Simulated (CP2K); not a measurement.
# Near-edge X-ray absorption of chlorodifluoromethane by TDDFT, part 2 of 3

Aim: the absorption lines of gas-phase chlorodifluoromethane (C K and Cl L₂,₃ edges), atom by atom, and how they depend on functional, basis and the core-level correction.

CP2K 2026.2; core excitations of chlorodifluoromethane by linear-response TDDFT with core-valence separation.

So far. Step 2 (Geometry): The optimisation converged. Bond lengths (Å): F1–C2 1.362, C2–F3 1.363, C2–Cl4 1.779, C–H 1.097. Step 4 (GW2X correction, C K edge): Against PBEh(45%) in aug-pc-2, the leading line moves by +5.88 eV, to 293.14 eV.

## 6. GW2X correction, Cl L₂,₃ edge

Level of this step: core excitations by linear-response TDDFT with core-valence separation, all-electron GAPW, PBEh(45%), GW2X correction of the core level, spin-orbit coupling (CP2K).

Changed: GW2X switched on. The orbitals of the earlier run with this functional and basis are copied in, so most of the SCF is skipped.

The input, run.inp:

```
&GLOBAL
  PROJECT mol
  RUN_TYPE ENERGY
  PRINT_LEVEL LOW
  PREFERRED_DIAG_LIBRARY SCALAPACK
&END GLOBAL
&FORCE_EVAL
  &DFT
    BASIS_SET_FILE_NAME EMSL_BASIS_SETS
    POTENTIAL_FILE_NAME POTENTIAL
    AUTO_BASIS RI_XAS MEDIUM
    CHARGE 0
    &MGRID
      CUTOFF 300
      REL_CUTOFF 50
      NGRIDS 5
    &END MGRID
    &QS
      METHOD GAPW
    &END QS
    &POISSON
      PERIODIC NONE
      PSOLVER WAVELET
    &END POISSON
    &SCF
      SCF_GUESS RESTART
      EPS_SCF 1.0E-07
      MAX_SCF 60
    &END SCF
    &RELATIVISTIC
      METHOD ZORA
      ZORA_TYPE MP
      TRANSFORMATION ATOM
    &END RELATIVISTIC
    &XC
      &XC_FUNCTIONAL
        &HYB_GGA_XC_PBEH
          _BETA 0.45
        &END HYB_GGA_XC_PBEH
      &END XC_FUNCTIONAL
      &HF
        FRACTION 0.45
        &MEMORY
          MAX_MEMORY 3600
        &END MEMORY
      &END HF
    &END XC
    &XAS_TDP
      &DONOR_STATES
        DEFINE_EXCITED BY_INDEX
        ATOM_LIST 4
        STATE_TYPES 2p
        N_SEARCH 8
        LOCALIZE
      &END DONOR_STATES
      TAMM_DANCOFF T
      N_EXCITED 16
      EXCITATIONS RCS_SINGLET
      EXCITATIONS RCS_TRIPLET
      SOC
      GRID Cl 150 200
      &KERNEL
        RI_REGION 3
        &XC_FUNCTIONAL
          &HYB_GGA_XC_PBEH
            _BETA 0.45
          &END HYB_GGA_XC_PBEH
        &END XC_FUNCTIONAL
        &EXACT_EXCHANGE
          FRACTION 0.45
        &END EXACT_EXCHANGE
      &END KERNEL
      &GW2X
      &END GW2X
    &END XAS_TDP
    &LOCALIZE
    &END LOCALIZE
  &END DFT
  &SUBSYS
    &CELL
      ABC 11 11 11
      PERIODIC NONE
    &END CELL
    &TOPOLOGY
      &CENTER_COORDINATES
      &END CENTER_COORDINATES
    &END TOPOLOGY
    &COORD
      F    -0.536324    1.141125   -0.540028
      C    -0.086526    0.010105    0.071589
      F    -0.749334   -1.043973   -0.482905
      Cl    1.663645   -0.166171   -0.196720
      H    -0.291461    0.058914    1.148064
    &END COORD
    &KIND F
      BASIS_SET aug-pc-2
      POTENTIAL ALL
    &END KIND
    &KIND C
      BASIS_SET aug-pc-2
      POTENTIAL ALL
    &END KIND
    &KIND Cl
      BASIS_SET aug-pc-2
      POTENTIAL ALL
    &END KIND
    &KIND H
      BASIS_SET aug-pc-2
      POTENTIAL ALL
    &END KIND
  &END SUBSYS
&END FORCE_EVAL
```

Command:

```
> OMP_NUM_THREADS=2 cp2k.psmp -i run.inp -o run.out
```

Numbers of over 12 decimals in the logs are rounded to 6 here.

The log of the run:

```text
 [... SCF ...]
 Total energy:                                              -700.604576
 [...]
  # Start of calculations for donor state of type 2p for atom   4 of kind Cl
    The following localized MO(s) have been associated with the donor state(s)
    based on the overlap with the components of a minimal STO basis:
                                             Spin   MO index     overlap(sum)
                                                1          6          1.23202
[...]
First SOC XAS excitation energy (eV):                    201.707939
    Ionization potentials for XPS (GW2X + SOC):              208.601548
                                                             207.138943
                                                             207.014776
  !===========================================================================!
  !     End of TDDFPT driven X-rays absorption spectroscopy calculations      !
  !===========================================================================!
 ENERGY| Total FORCE_EVAL ( QS ) energy [hartree]           -699.156487
```

Wall time 48 s (2 threads of Arm Neoverse V1, shared host); peak memory 2.8 GiB; 81 s of CPU time.

The closing ENERGY line (-699.156 Ha) differs from the SCF total energy (-700.605 Ha); it is printed after the GW2X step and isn't used here.

The lowest line over the strength cut lies at 201.93 eV, against 199.01 eV (PBEh(45%), aug-pc-2).

Core ionisation energies at this level: Cl4 207.01/207.14/208.60 eV; the 2p½ level lies 1.52 eV above the 2p3/2 pair.

## 7. Another functional, C K edge

Changed: functional from PBEh(45%) to PBE0.

The input, run.inp:

```
&GLOBAL
  PROJECT mol
  RUN_TYPE ENERGY
  PRINT_LEVEL LOW
  PREFERRED_DIAG_LIBRARY SCALAPACK
&END GLOBAL
&FORCE_EVAL
  &DFT
    BASIS_SET_FILE_NAME EMSL_BASIS_SETS
    POTENTIAL_FILE_NAME POTENTIAL
    AUTO_BASIS RI_XAS MEDIUM
    CHARGE 0
    &MGRID
      CUTOFF 300
      REL_CUTOFF 50
      NGRIDS 5
    &END MGRID
    &QS
      METHOD GAPW
    &END QS
    &POISSON
      PERIODIC NONE
      PSOLVER WAVELET
    &END POISSON
    &SCF
      SCF_GUESS ATOMIC
      EPS_SCF 1.0E-07
      MAX_SCF 60
    &END SCF
    &XC
      &XC_FUNCTIONAL
        &HYB_GGA_XC_PBEH
        &END HYB_GGA_XC_PBEH
      &END XC_FUNCTIONAL
      &HF
        FRACTION 0.25
        &MEMORY
          MAX_MEMORY 3600
        &END MEMORY
      &END HF
    &END XC
    &XAS_TDP
      &DONOR_STATES
        DEFINE_EXCITED BY_INDEX
        ATOM_LIST 2
        STATE_TYPES 1s
        N_SEARCH 8
        LOCALIZE
      &END DONOR_STATES
      TAMM_DANCOFF T
      N_EXCITED 30
      GRID C 150 200
      &KERNEL
        RI_REGION 3
        &XC_FUNCTIONAL
          &HYB_GGA_XC_PBEH
          &END HYB_GGA_XC_PBEH
        &END XC_FUNCTIONAL
        &EXACT_EXCHANGE
          FRACTION 0.25
        &END EXACT_EXCHANGE
      &END KERNEL
    &END XAS_TDP
    &LOCALIZE
    &END LOCALIZE
  &END DFT
  &SUBSYS
    &CELL
      ABC 11 11 11
      PERIODIC NONE
    &END CELL
    &TOPOLOGY
      &CENTER_COORDINATES
      &END CENTER_COORDINATES
    &END TOPOLOGY
    &COORD
      F    -0.536324    1.141125   -0.540028
      C    -0.086526    0.010105    0.071589
      F    -0.749334   -1.043973   -0.482905
      Cl    1.663645   -0.166171   -0.196720
      H    -0.291461    0.058914    1.148064
    &END COORD
    &KIND F
      BASIS_SET aug-pc-2
      POTENTIAL ALL
    &END KIND
    &KIND C
      BASIS_SET aug-pc-2
      POTENTIAL ALL
    &END KIND
    &KIND Cl
      BASIS_SET aug-pc-2
      POTENTIAL ALL
    &END KIND
    &KIND H
      BASIS_SET aug-pc-2
      POTENTIAL ALL
    &END KIND
  &END SUBSYS
&END FORCE_EVAL
```

The log of the run:

```text
 [... SCF ...]
 Total energy:                                              -698.335305
 [...]
  # Start of calculations for donor state of type 1s for atom   2 of kind C
    The following localized MO(s) have been associated with the donor state(s)
    based on the overlap with the components of a minimal STO basis:
                                             Spin   MO index     overlap(sum)
                                                1          4          0.99734
    The next best overlap for spin 1 is 0.00000 for MO with index    1
    Mulliken population analysis retricted to the associated MO(s) yields:
                                                  Spin  MO index     charge
                                                     1         4      0.998
    Calculations done:
    First singlet XAS excitation energy (eV):                281.891393
  !===========================================================================!
  !     End of TDDFPT driven X-rays absorption spectroscopy calculations      !
  !===========================================================================!
 ENERGY| Total FORCE_EVAL ( QS ) energy [hartree]           -698.335305
```

Run time: 74 s. Hardware: 2 threads; peak memory 2.6 GiB.

Against PBEh(45%) in aug-pc-2, the leading line moves by -5.37 eV, to 281.89 eV; the strength of C2's goes from 0.0726 to 0.0549. The next line of C2 over the strength cut lies 1.36 eV higher, against 1.42.

## 8. Another functional, Cl L₂,₃ edge

Changed: functional from PBEh(45%) to PBE.

The input, run.inp:

```
&GLOBAL
  PROJECT mol
  RUN_TYPE ENERGY
  PRINT_LEVEL LOW
  PREFERRED_DIAG_LIBRARY SCALAPACK
&END GLOBAL
&FORCE_EVAL
  &DFT
    BASIS_SET_FILE_NAME EMSL_BASIS_SETS
    POTENTIAL_FILE_NAME POTENTIAL
    AUTO_BASIS RI_XAS MEDIUM
    CHARGE 0
    &MGRID
      CUTOFF 300
      REL_CUTOFF 50
      NGRIDS 5
    &END MGRID
    &QS
      METHOD GAPW
    &END QS
    &POISSON
      PERIODIC NONE
      PSOLVER WAVELET
    &END POISSON
    &SCF
      SCF_GUESS ATOMIC
      EPS_SCF 1.0E-07
      MAX_SCF 60
    &END SCF
    &RELATIVISTIC
      METHOD ZORA
      ZORA_TYPE MP
      TRANSFORMATION ATOM
    &END RELATIVISTIC
    &XC
      &XC_FUNCTIONAL
        &PBE
        &END PBE
      &END XC_FUNCTIONAL
    &END XC
    &XAS_TDP
      &DONOR_STATES
        DEFINE_EXCITED BY_INDEX
        ATOM_LIST 4
        STATE_TYPES 2p
        N_SEARCH 8
        LOCALIZE
      &END DONOR_STATES
      TAMM_DANCOFF T
      N_EXCITED 16
      EXCITATIONS RCS_SINGLET
      EXCITATIONS RCS_TRIPLET
      SOC
      GRID Cl 150 200
      &KERNEL
        RI_REGION 3
        &XC_FUNCTIONAL
          &PBE
          &END PBE
        &END XC_FUNCTIONAL
      &END KERNEL
    &END XAS_TDP
    &LOCALIZE
    &END LOCALIZE
  &END DFT
  &SUBSYS
    &CELL
      ABC 11 11 11
      PERIODIC NONE
    &END CELL
    &TOPOLOGY
      &CENTER_COORDINATES
      &END CENTER_COORDINATES
    &END TOPOLOGY
    &COORD
      F    -0.536324    1.141125   -0.540028
      C    -0.086526    0.010105    0.071589
      F    -0.749334   -1.043973   -0.482905
      Cl    1.663645   -0.166171   -0.196720
      H    -0.291461    0.058914    1.148064
    &END COORD
    &KIND F
      BASIS_SET aug-pc-2
      POTENTIAL ALL
    &END KIND
    &KIND C
      BASIS_SET aug-pc-2
      POTENTIAL ALL
    &END KIND
    &KIND Cl
      BASIS_SET aug-pc-2
      POTENTIAL ALL
    &END KIND
    &KIND H
      BASIS_SET aug-pc-2
      POTENTIAL ALL
    &END KIND
  &END SUBSYS
&END FORCE_EVAL
```

The log of the run:

```text
 [... SCF ...]
 Total energy:                                              -700.551582
 [...]
  # Start of calculations for donor state of type 2p for atom   4 of kind Cl
    The following localized MO(s) have been associated with the donor state(s)
    based on the overlap with the components of a minimal STO basis:
                                             Spin   MO index     overlap(sum)
                                                1          6          1.23246
[...]
1         8      1.000
    Calculations done:
    First singlet XAS excitation energy (eV):                190.288626
    First triplet XAS excitation energy (eV):                190.134586
    First SOC XAS excitation energy (eV):                    189.609393
  !===========================================================================!
  !     End of TDDFPT driven X-rays absorption spectroscopy calculations      !
  !===========================================================================!
 ENERGY| Total FORCE_EVAL ( QS ) energy [hartree]           -700.551582
```

Elapsed: 30 s, on 2 threads; peak memory 1.2 GiB; 52 s of CPU time.

The lowest line over the strength cut lies at 189.66 eV, against 199.01 eV (PBEh(45%), aug-pc-2).

## 9. GW2X on another functional, C K edge

Changed: functional from PBEh(45%) to PBE0 and GW2X switched on. The orbitals of the earlier run with this functional and basis are copied in, so most of the SCF is skipped.

The input, run.inp:

```
&GLOBAL
  PROJECT mol
  RUN_TYPE ENERGY
  PRINT_LEVEL LOW
  PREFERRED_DIAG_LIBRARY SCALAPACK
&END GLOBAL
&FORCE_EVAL
  &DFT
    BASIS_SET_FILE_NAME EMSL_BASIS_SETS
    POTENTIAL_FILE_NAME POTENTIAL
    AUTO_BASIS RI_XAS MEDIUM
    CHARGE 0
    &MGRID
      CUTOFF 300
      REL_CUTOFF 50
      NGRIDS 5
    &END MGRID
    &QS
      METHOD GAPW
    &END QS
    &POISSON
      PERIODIC NONE
      PSOLVER WAVELET
    &END POISSON
    &SCF
      SCF_GUESS RESTART
      EPS_SCF 1.0E-07
      MAX_SCF 60
    &END SCF
    &XC
      &XC_FUNCTIONAL
        &HYB_GGA_XC_PBEH
        &END HYB_GGA_XC_PBEH
      &END XC_FUNCTIONAL
      &HF
        FRACTION 0.25
        &MEMORY
          MAX_MEMORY 3600
        &END MEMORY
      &END HF
    &END XC
    &XAS_TDP
      &DONOR_STATES
        DEFINE_EXCITED BY_INDEX
        ATOM_LIST 2
        STATE_TYPES 1s
        N_SEARCH 8
        LOCALIZE
      &END DONOR_STATES
      TAMM_DANCOFF T
      N_EXCITED 30
      GRID C 150 200
      &KERNEL
        RI_REGION 3
        &XC_FUNCTIONAL
          &HYB_GGA_XC_PBEH
          &END HYB_GGA_XC_PBEH
        &END XC_FUNCTIONAL
        &EXACT_EXCHANGE
          FRACTION 0.25
        &END EXACT_EXCHANGE
      &END KERNEL
      &GW2X
      &END GW2X
    &END XAS_TDP
    &LOCALIZE
    &END LOCALIZE
  &END DFT
  &SUBSYS
    &CELL
      ABC 11 11 11
      PERIODIC NONE
    &END CELL
    &TOPOLOGY
      &CENTER_COORDINATES
      &END CENTER_COORDINATES
    &END TOPOLOGY
    &COORD
      F    -0.536324    1.141125   -0.540028
      C    -0.086526    0.010105    0.071589
      F    -0.749334   -1.043973   -0.482905
      Cl    1.663645   -0.166171   -0.196720
      H    -0.291461    0.058914    1.148064
    &END COORD
    &KIND F
      BASIS_SET aug-pc-2
      POTENTIAL ALL
    &END KIND
    &KIND C
      BASIS_SET aug-pc-2
      POTENTIAL ALL
    &END KIND
    &KIND Cl
      BASIS_SET aug-pc-2
      POTENTIAL ALL
    &END KIND
    &KIND H
      BASIS_SET aug-pc-2
      POTENTIAL ALL
    &END KIND
  &END SUBSYS
&END FORCE_EVAL
```

The log of the run:

```text
 [... SCF ...]
 Total energy:                                              -698.335305
 [...]
  # Start of calculations for donor state of type 1s for atom   2 of kind C
    The following localized MO(s) have been associated with the donor state(s)
    based on the overlap with the components of a minimal STO basis:
                                             Spin   MO index     overlap(sum)
                                                1          4          0.99734
[...]
4                        0.000862
      Final GW2X shift for this donor MO (eV):  12.946022
    Calculations done:
    First singlet XAS excitation energy (eV):                294.837414
    Ionization potentials for XPS (GW2X):                    297.747299
  !===========================================================================!
  !     End of TDDFPT driven X-rays absorption spectroscopy calculations      !
  !===========================================================================!
 ENERGY| Total FORCE_EVAL ( QS ) energy [hartree]           -696.906317
```

It took 40 s on 2 threads; peak memory 2.7 GiB.

The closing ENERGY line (-696.906 Ha) differs from the SCF total energy (-698.335 Ha); it is printed after the GW2X step and isn't used here.

Against PBEh(45%) in aug-pc-2, the leading line moves by +7.58 eV, to 294.84 eV. The next line of C2 over the strength cut lies 1.35 eV higher, against 1.42.

| atom | GW2X shift (eV) | core ionisation energy (eV) | leading line (eV) | term value (eV) |
| --- | --- | --- | --- | --- |
| C2 | 12.95 | 297.75 | 294.84 | 2.91 |

(Continued in part 3 of 3.)

[Banner, clock and machine lines of the logs are left out without a mark of their own.]

[Logs are printed without paths, hosts, clocks, repeated set-up lines and the standing remarks that a program may print on its own settings, such as how far it seeks lower states.]

[Hosts, paths, dates, database ids (printed as entryN), source tags and the programs' standing remarks are cut or masked in the printed files.]
